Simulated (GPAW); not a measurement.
# C/Au(100): simulated STM images

Aim: Tersoff-Hamann images of C/Au(100) at several biases.

Calculated with GPAW 26.7.0; GPAW, PAW setups; slab in vacuum, relaxation, in the first sound run; inputs show where later runs differ.

### Step 1. Set-up

The cell holds 5 atoms: 4 Au and 1 C. Cell: a = 2.885 Å, b = 2.885 Å, c = 24.697 Å, α = 90.0°, β = 90.0°, γ = 90.0°. Vacuum lies along c.

### Step 2. Relaxing the atoms

Forces are removed first; all later runs use this geometry. The lowest 2 atoms are held at bulk positions and keep their forces.

run.py

```python
import json
import numpy as np
from ase import Atoms
from ase.constraints import FixAtoms
from ase.optimize import BFGS
from gpaw import GPAW, PW

slab = Atoms(
    ['Au', 'Au', 'Au', 'Au', 'C'],
    positions=[
        [1.44250, 1.44250, 9.00000],
        [0.00000, 0.00000, 11.04000],
        [1.44250, 1.44250, 13.08000],
        [0.00000, 0.00000, 15.12000],
        [1.44250, 1.44250, 15.69689]],
    cell=[[2.885, 0.0, 0.0], [0.0, 2.885, 0.0], [0.0, 0.0, 24.69689]],
    pbc=[True, True, False])

slab.calc = GPAW(mode=PW(500), xc='PBE', kpts={'size': (11, 11, 1), 'gamma': True},
                 occupations={'name': 'fermi-dirac', 'width': 0.1}, nbands='160%',
                 convergence={'density': 1e-05}, maxiter=200,
                 poissonsolver={'dipolelayer': 'xy'},
                 symmetry={'tolerance': 1e-3, 'extra_ids': [1, 1, 0, 0, 0]}, txt='slab.txt')
result = {}
slab.set_constraint(FixAtoms([0, 1]))
path = []
opt = BFGS(slab, maxstep=0.2)
opt.attach(lambda: path.append((slab.get_potential_energy(), slab.positions.tolist(), slab.get_forces().tolist())))
result['relaxed'] = bool(opt.run(fmax=0.03, steps=40))
result['path'] = path
energy = slab.get_potential_energy()
fermi = slab.calc.get_fermi_level()
v = slab.calc.get_electrostatic_potential().mean((0, 1)) - fermi
n = slab.calc.get_pseudo_density().mean((0, 1))
L = slab.cell[2, 2]
z = np.arange(len(v)) * L / len(v)
low, high = slab.positions[:, 2].min(), slab.positions[:, 2].max()
below, above = np.interp([low - 6.8, high + 6.8], z, v)
slopes = [np.interp(x, z, np.gradient(v, z)) for x in (low - 6.8, high + 6.8)]
eps = np.array([[slab.calc.get_eigenvalues(k, s) for k in range(len(slab.calc.get_ibz_k_points()))]
                for s in range(slab.calc.get_number_of_spins())]) - fermi
top, bottom = eps[eps < 0].max(), eps[eps > 0].min()
dipole = slab.get_dipole_moment()[2]
print(f'energy {energy:.4f} eV, Fermi level {fermi:.4f} eV, dipole {dipole:.5f} e A')
print(f'potential 6.8 A off the faces, from the Fermi level: lower {below:.4f} eV, upper {above:.4f} eV')
print(f'slope of the potential there: lower {slopes[0]:.5f}, upper {slopes[1]:.5f} eV/A')
print(f'nearest levels on the mesh: {top:.4f} and {bottom:.4f} eV')
print('magnetic moment', round(slab.get_magnetic_moment(), 3))
result.update(energy=energy, fermi=fermi, dipole=dipole, below=below, above=above, slopes=slopes, edges=[top, bottom],
              z=z.tolist(), v=v.tolist(), n=n.tolist(), positions=slab.positions.tolist(),
              forces=slab.get_forces(apply_constraint=False).tolist(), moments=slab.get_magnetic_moments().tolist())
json.dump(result, open('result.json', 'w'))
```

Started as:

```console
$ OMP_NUM_THREADS=1 OPENBLAS_NUM_THREADS=1 python run.py
```

The log of the run:

```text
Step          Energy          fmax
BFGS:    0      -16.203082        1.039529
BFGS:    1      -16.230930        0.927724
BFGS:    2      -16.321547        0.482305
BFGS:    3      -16.336379        0.598258
BFGS:    4      -16.361664        0.843741
BFGS:    5      -16.407778        1.010166
BFGS:    6      -16.475081        0.985414
BFGS:    7      -16.538589        0.871068
BFGS:    8      -16.582999        0.704642
BFGS:    9      -16.604784        0.500691
BFGS:   10      -16.619503        0.408901
BFGS:   11      -16.673582        0.590839
BFGS:   12      -16.683856        0.604063
BFGS:   13      -16.721900        0.758745
BFGS:   14      -16.761068        0.755320
BFGS:   15      -16.785931        1.486094
BFGS:   16      -16.858343        0.819874
BFGS:   17      -16.867171        1.154185
BFGS:   18      -16.907832        0.897805
BFGS:   19      -16.945909        0.499790
BFGS:   20      -16.997741        0.454811
BFGS:   21      -17.139669        0.316549
BFGS:   22      -17.224016        0.123606
BFGS:   23      -17.229118        0.109529
BFGS:   24      -17.230705        0.011866
energy -17.2041 eV, Fermi level 0.6415 eV, dipole 0.02767 e A
potential 6.8 A off the faces, from the Fermi level: lower 4.9904 eV, upper 4.3845 eV
slope of the potential there: lower 0.00008, upper -0.00002 eV/A
nearest levels on the mesh: -0.0331 and 0.0075 eV
magnetic moment 0.0
```

Elapsed: 36 min, on 1 thread of Arm Neoverse V2, shared host; peak memory 0.28 GiB.

The steps of the relaxation (22 of 25):

| step | energy less that of the first step (eV) | largest force (eV/Å) |
| --- | --- | --- |
| 1 | 0.0000 | 1.0395 |
| 2 | -0.0275 | 0.9277 |
| 3 | -0.1158 | 0.4823 |
| 4 | -0.1303 | 0.5983 |
| 6 | -0.2022 | 1.0102 |
| 7 | -0.2680 | 0.9854 |
| 8 | -0.3341 | 0.8711 |
| 9 | -0.3780 | 0.7046 |
| 10 | -0.3993 | 0.5007 |
| 11 | -0.4138 | 0.4089 |
| 12 | -0.4697 | 0.5908 |
| 14 | -0.5167 | 0.7587 |
| 15 | -0.5478 | 0.7553 |
| 16 | -0.5752 | 1.4861 |
| 17 | -0.6519 | 0.8199 |
| 18 | -0.6577 | 1.1542 |
| 19 | -0.7009 | 0.8978 |
| 20 | -0.7398 | 0.4998 |
| 22 | -0.9368 | 0.3165 |
| 23 | -1.0240 | 0.1236 |
| 24 | -1.0303 | 0.1095 |
| 25 | -1.0315 | 0.0119 |

The atoms that moved most (Å):

| atom | dx | dy | dz | length |
| --- | --- | --- | --- | --- |
| Au4 | 0.000 | 0.000 | 0.949 | 0.949 |
| C5 | 0.000 | 0.000 | -0.331 | 0.331 |
| Au3 | 0.000 | 0.000 | 0.144 | 0.144 |

Final coordinates:

```
Au C
1.0
     2.88500    0.00000    0.00000
     0.00000    2.88500    0.00000
     0.00000    0.00000   24.69689
Au C
4 1
Direct
  0.50000 0.50000 0.36442
  0.00000 0.00000 0.44702
  0.50000 0.50000 0.53546
  0.00000 0.00000 0.65066
  0.50000 0.50000 0.62218
```

This step gave:

```yaml
dipole_along_the_normal: 0.02767 e·Å
levels_nearest_the_fermi_level_on_the_mesh: -0.03307, 0.007517 eV from the Fermi level
upper_work_function: 4.385 eV
lower_work_function: 4.990 eV
```

The electrostatic potential energy of an electron (without an applied field's), less the Fermi level, planar mean by z:

z (Å), electrostatic potential energy of an electron (without an applied field's), less the Fermi level, planar mean (eV) and a bar from the least value:
```
      0.0        4.7 ##############################
      0.5        5.0 ##############################
      1.0        5.0 ##############################
      1.5        5.0 ##############################
      2.0        5.0 ##############################
      2.5        5.0 ##############################
      3.0        5.0 ##############################
      3.5        5.0 ##############################
      4.0        5.0 ##############################
      4.5        5.0 ##############################
      5.0        5.0 ##############################
      5.5        5.0 ##############################
      6.0        5.0 ##############################
      6.5        4.9 ##############################
      7.0        4.8 ##############################
      7.5        4.1 #############################
      8.0        1.4 ##########################
      8.5       -8.6 ###############
      9.0      -19.4 ####
      9.5       -9.1 ###############
     10.0       -1.5 #######################
     10.5       -8.3 ################
     11.0      -19.7 ####
     11.5      -10.4 ##############
     12.0       -0.8 ########################
     12.5       -3.8 #####################
     13.0      -16.7 #######
     13.5      -15.3 ########
     14.0       -2.1 ######################
     14.5        1.8 ###########################
     15.0       -5.0 ###################
     15.5      -19.1 ####
     16.0      -23.1 
     16.5      -12.3 ############
     17.0       -0.1 #########################
     17.5        3.3 ############################
     18.0        4.1 #############################
     18.5        4.3 #############################
     19.0        4.4 #############################
     19.5        4.4 #############################
     20.0        4.4 #############################
     20.5        4.4 #############################
     21.0        4.4 #############################
     21.5        4.4 #############################
     22.0        4.4 #############################
     22.5        4.4 #############################
     23.0        4.4 #############################
     23.5        4.4 #############################
     24.0        4.4 #############################
     24.5        4.5 #############################
```

The pseudo valence density, planar mean oscillates, so the rows of the table below give means over windows of 1 Å about each position, cut where the curve ends. Its maxima inside the range that stand out by 2 % of the span (Å: e/Å³): 9.1: 1.10, 11.0: 1.11, 13.3: 1.09, 16.0: 1.23. Its minima: 10.0: 0.335, 12.2: 0.270, 14.5: 0.205.

Table of pseudo valence density, planar mean by z; means over each step:

| z (Å) | pseudo valence density, planar mean (e/Å³) |
| --- | --- |
| 5 | 4.9e-5 |
| 6 | 7.7e-4 |
| 7 | 0.0129 |
| 8 | 0.216 |
| 9 | 0.871 |
| 10 | 0.422 |
| 11 | 0.869 |
| 12 | 0.368 |
| 13 | 0.822 |
| 14 | 0.394 |
| 15 | 0.480 |
| 16 | 1.02 |
| 17 | 0.273 |
| 18 | 0.0167 |
| 19 | 9.0e-4 |
| 20 | 5.3e-5 |

The relaxation lowered the energy of the cell by 1.03 eV (energies extrapolated to zero smearing; the optimiser's log prints free energies). The largest force left on a free atom is 0.012 eV/Å.

### Step 3. The slab's potential

With the geometry fixed, the planar mean of the potential gives the vacuum level on each side.

This step: GPAW, PAW setups; slab in vacuum (GPAW 26.7.0).

Edit run.py of step 2 so:

```diff
@@ -3,4 +3,3 @@
 from ase import Atoms
-from ase.constraints import FixAtoms
-from ase.optimize import BFGS
+from ase.dft.stm import STM
 from gpaw import GPAW, PW
@@ -12,5 +11,5 @@
         [0.00000, 0.00000, 11.04000],
-        [1.44250, 1.44250, 13.08000],
-        [0.00000, 0.00000, 15.12000],
-        [1.44250, 1.44250, 15.69689]],
+        [1.44250, 1.44250, 13.22425],
+        [0.00000, -0.00000, 16.06932],
+        [1.44250, 1.44250, 15.36584]],
     cell=[[2.885, 0.0, 0.0], [0.0, 2.885, 0.0], [0.0, 0.0, 24.69689]],
@@ -22,10 +21,4 @@
                  poissonsolver={'dipolelayer': 'xy'},
-                 symmetry={'tolerance': 1e-3, 'extra_ids': [1, 1, 0, 0, 0]}, txt='slab.txt')
+                 symmetry={'tolerance': 1e-3}, txt='slab.txt')
 result = {}
-slab.set_constraint(FixAtoms([0, 1]))
-path = []
-opt = BFGS(slab, maxstep=0.2)
-opt.attach(lambda: path.append((slab.get_potential_energy(), slab.positions.tolist(), slab.get_forces().tolist())))
-result['relaxed'] = bool(opt.run(fmax=0.03, steps=40))
-result['path'] = path
 energy = slab.get_potential_energy()
@@ -51,2 +44,16 @@
               forces=slab.get_forces(apply_constraint=False).tolist(), moments=slab.get_magnetic_moments().tolist())
+
+# Images need the states of the whole zone, up to time reversal
+slab.calc = slab.calc.fixed_density(symmetry={'point_group': False}, txt='states.txt', nbands='220%',
+                                    convergence={'bands': 'CBM+0.8'})
+stm = STM(slab)
+result['stm'] = []
+for bias in [-0.5, 0.5]:
+    height = high + 4.0
+    current = stm.get_averaged_current(bias, height)
+    x, y, h = stm.scan(bias, current)
+    i, f = divmod(height / L * stm.ldos.shape[2], 1)
+    I = abs((1 - f) * stm.ldos[:, :, int(i)] + f * stm.ldos[:, :, int(i) + 1])
+    print(f'bias {bias} V: mean current at 4.0 A {current:.4e}, corrugation {np.ptp(h):.4f} A')
+    result['stm'].append(dict(bias=bias, current=current, h=(h - high).tolist(), I=I.tolist()))
 json.dump(result, open('result.json', 'w'))
```

The log of the run:

```text
energy -17.2041 eV, Fermi level 0.6414 eV, dipole 0.02765 e A
potential 6.8 A off the faces, from the Fermi level: lower 4.9904 eV, upper 4.3846 eV
slope of the potential there: lower 0.00008, upper -0.00002 eV/A
nearest levels on the mesh: -0.0331 and 0.0075 eV
magnetic moment 0.0
bias -0.5 V: mean current at 4.0 A 1.1791e-06, corrugation 0.1412 A
bias 0.5 V: mean current at 4.0 A 5.3175e-06, corrugation 0.0359 A
```

It took 4.3 min on 1 thread; peak memory 0.66 GiB.

This step gave:

```yaml
dipole_along_the_normal: 0.02765 e·Å
levels_nearest_the_fermi_level_on_the_mesh: -0.03309, 0.007528 eV from the Fermi level
corrugation_minus_0p5: 0.1412 Å
corrugation_0p5: 0.03592 Å
```

The electrostatic potential energy of an electron (without an applied field's), less the Fermi level, planar mean oscillates, so the rows of the table below give means over windows of 1 Å about each position, cut where the curve ends. Its maxima inside the range that stand out by 2 % of the span (Å: eV): 10.0: -1.42, 12.2: -0.345, 14.5: 1.89. Its minima: 9.0: -19.4, 11.0: -19.7, 13.2: -19.5, 16.0: -23.1.

Electrostatic potential energy of an electron (without an applied field's), less the Fermi level, planar mean against z; means over each step:

z (Å), electrostatic potential energy of an electron (without an applied field's), less the Fermi level, planar mean (eV) and a bar from the least value:
```
        0        4.9 ##############################
        1        5.0 ##############################
        2        5.0 ##############################
        3        5.0 ##############################
        4        5.0 ##############################
        5        5.0 ##############################
        6        5.0 ##############################
        7        4.7 ##############################
        8        0.2 ########################
        9      -15.3 ######
       10       -4.0 ###################
       11      -15.7 #####
       12       -2.9 #####################
       13      -14.1 #######
       14       -3.8 ####################
       15       -6.8 ################
       16      -20.2 
       17       -1.6 ######################
       18        4.0 #############################
       19        4.4 #############################
       20        4.4 #############################
       21        4.4 #############################
       22        4.4 #############################
       23        4.4 #############################
       24        4.4 #############################
```

The pseudo valence density, planar mean oscillates, so the rows of the table below give means over windows of 1 Å about each position, cut where the curve ends. Its maxima inside the range that stand out by 2 % of the span (Å: e/Å³): 9.1: 1.10, 11.0: 1.11, 13.3: 1.09, 16.0: 1.23. Its minima: 10.0: 0.335, 12.2: 0.270, 14.5: 0.205.

Table of pseudo valence density, planar mean by z; means over each step:

(Unchanged from step 2.)

Tip height over the top atom over a1 and a2. Sample bias -0.5 V, constant current at the mean current 4.0 Å over the top atom.

Values in Å, 15 rows by 15 columns:
```
4.07 4.07 4.06 4.05 4.03 4.02 4.00 4.00 4.00 4.00 4.02 4.03 4.05 4.06 4.07
4.06 4.06 4.05 4.04 4.03 4.00 3.99 3.99 3.99 3.99 4.00 4.03 4.04 4.05 4.06
4.05 4.05 4.04 4.03 4.01 3.99 3.98 3.98 3.98 3.98 3.99 4.01 4.03 4.04 4.05
4.04 4.03 4.03 4.01 3.99 3.98 3.97 3.96 3.96 3.97 3.98 3.99 4.01 4.03 4.03
4.02 4.02 4.00 3.99 3.98 3.97 3.96 3.94 3.94 3.96 3.97 3.98 3.99 4.00 4.02
4.01 4.00 3.99 3.98 3.97 3.96 3.95 3.94 3.94 3.95 3.96 3.97 3.98 3.99 4.00
4.00 4.00 3.99 3.98 3.96 3.94 3.94 3.94 3.94 3.94 3.94 3.96 3.98 3.99 4.00
4.00 4.00 3.99 3.98 3.96 3.94 3.94 3.94 3.94 3.94 3.94 3.96 3.98 3.99 4.00
4.01 4.00 3.99 3.98 3.97 3.96 3.95 3.94 3.94 3.95 3.96 3.97 3.98 3.99 4.00
4.02 4.02 4.00 3.99 3.98 3.97 3.96 3.94 3.94 3.96 3.97 3.98 3.99 4.00 4.02
4.04 4.03 4.03 4.01 3.99 3.98 3.97 3.96 3.96 3.97 3.98 3.99 4.01 4.03 4.03
4.05 4.05 4.04 4.03 4.01 3.99 3.98 3.98 3.98 3.98 3.99 4.01 4.03 4.04 4.05
4.06 4.06 4.05 4.04 4.03 4.00 3.99 3.99 3.99 3.99 4.00 4.03 4.04 4.05 4.06
4.07 4.07 4.06 4.05 4.03 4.02 4.00 4.00 4.00 4.00 4.02 4.03 4.05 4.06 4.07
4.08 4.07 4.06 4.05 4.04 4.02 4.01 4.00 4.00 4.01 4.02 4.04 4.05 4.06 4.07
```
Columns: a1 from 0 to 0.933; rows upwards: a2 from 0 to 0.933.

Local density of states summed over the bias window over a1 and a2. Sample bias -0.5 V, constant height 4.0 Å over the top atom.

Ten even steps from '_' (0.98 × 1e-6 arbitrary) to '@' (1.38 × 1e-6 arbitrary):
```
@@@@@@%%##++++====++++##%%@@@@
@@@@%%%%**++========++**%%%%@@
%%%%%%**++==--------==++**%%%%
####**++==--::....::--==++**##
**++++==--::..____..::--==++++
++++==--::..________..::--==++
++====--..____________..--====
++====--..____________..--====
++++==--::..________..::--==++
**++++==--::..____..::--==++++
####**++==--::....::--==++**##
%%%%%%**++==--------==++**%%%%
@@@@%%%%**++========++**%%%%@@
@@@@@@%%##++++====++++##%%@@@@
@@@@@@%%##**++++++++**##%%@@@@
```
Columns: a1 from 0 to 0.933; rows upwards: a2 from 0 to 0.933.

Tip height over the top atom over a1 and a2. Sample bias 0.5 V, constant current at the mean current 4.0 Å over the top atom.

Ten even steps from '0' (3.982 Å) to '9' (4.018 Å):
```
999876555567899
998865444456889
888754333345788
776543322334567
665433211233456
554332100123345
554321000012345
554321000012345
554332100123345
665433211233456
776543322334567
888754333345788
998865444456889
999876555567899
999876555567899
```
Columns: a1 from 0 to 0.933; rows upwards: a2 from 0 to 0.933.

Local density of states summed over the bias window over a1 and a2. Sample bias 0.5 V, constant height 4.0 Å over the top atom.

Values in units of 1e-6 arbitrary, 15 rows by 15 columns:
```
5.5 5.5 5.5 5.4 5.4 5.4 5.3 5.3 5.3 5.3 5.4 5.4 5.4 5.5 5.5
5.5 5.5 5.4 5.4 5.4 5.3 5.3 5.3 5.3 5.3 5.3 5.4 5.4 5.4 5.5
5.4 5.4 5.4 5.4 5.3 5.3 5.3 5.3 5.3 5.3 5.3 5.3 5.4 5.4 5.4
5.4 5.4 5.4 5.3 5.3 5.3 5.2 5.2 5.2 5.2 5.3 5.3 5.3 5.4 5.4
5.4 5.4 5.3 5.3 5.3 5.2 5.2 5.2 5.2 5.2 5.2 5.3 5.3 5.3 5.4
5.3 5.3 5.3 5.3 5.2 5.2 5.2 5.1 5.1 5.2 5.2 5.2 5.3 5.3 5.3
5.3 5.3 5.3 5.3 5.2 5.2 5.1 5.1 5.1 5.1 5.2 5.2 5.3 5.3 5.3
5.3 5.3 5.3 5.3 5.2 5.2 5.1 5.1 5.1 5.1 5.2 5.2 5.3 5.3 5.3
5.3 5.3 5.3 5.3 5.2 5.2 5.2 5.1 5.1 5.2 5.2 5.2 5.3 5.3 5.3
5.4 5.4 5.3 5.3 5.3 5.2 5.2 5.2 5.2 5.2 5.2 5.3 5.3 5.3 5.4
5.4 5.4 5.4 5.3 5.3 5.3 5.2 5.2 5.2 5.2 5.3 5.3 5.3 5.4 5.4
5.4 5.4 5.4 5.4 5.3 5.3 5.3 5.3 5.3 5.3 5.3 5.3 5.4 5.4 5.4
5.5 5.5 5.4 5.4 5.4 5.3 5.3 5.3 5.3 5.3 5.3 5.4 5.4 5.4 5.5
5.5 5.5 5.5 5.4 5.4 5.4 5.3 5.3 5.3 5.3 5.4 5.4 5.4 5.5 5.5
5.5 5.5 5.5 5.4 5.4 5.4 5.3 5.3 5.3 5.3 5.4 5.4 5.4 5.5 5.5
```
Columns: a1 from 0 to 0.933; rows upwards: a2 from 0 to 0.933.

Force by atom:

| atom | x (eV/Å) | y (eV/Å) | z (eV/Å) | size |
| --- | --- | --- | --- | --- |
| Au1 | 0.000 | 0.000 | -0.399 | 0.399 |
| Au2 | 0.000 | 0.000 | 0.408 | 0.408 |
| Au3 | 0.000 | 0.000 | -0.012 | 0.012 |
| Au4 | 0.000 | 0.000 | -0.002 | 0.002 |
| C5 | 0.000 | 0.000 | 0.007 | 0.007 |

The potential is flat to 8.1e-5 eV/Å where it is read, so the vacuum is wide enough.

### Step 4. What came out

| Quantity | Value |
| --- | --- |
| work function, upper and lower face | 4.385 and 4.990 eV |
| dipole along the normal | 0.0277 e Å |
| corrugation at -0.5 V | 0.141 Å |
| corrugation at 0.5 V | 0.0359 Å |

**Reading.** The corrugation at constant current is largest at -0.5 V, where the tip height varies by 0.14 Å over the cell. Negative sample bias images filled states, positive bias empty ones. The two faces differ by 0.61 eV, the step that the slab's dipole makes (e p/(ε0 A) gives 0.60 eV), so the dipole layer is needed. The images are of Tersoff-Hamann type: an s-wave tip, no tip-sample forces, heights closer than in a microscope. The cell of 8.32 Å² holds one C, started on one chosen site; other sites and coverages weren't tried. The in-plane lattice was kept as typed, which isn't the functional's own and leaves some strain; spin-orbit coupling and temperature are left out.

[Logs are printed without paths, hosts, clocks, repeated set-up lines and the standing remarks that a program may print on its own settings, such as how far it seeks lower states.]

[Hosts, paths, dates, database ids (printed as entryN), source tags and the programs' standing remarks are cut or masked in the printed files.]
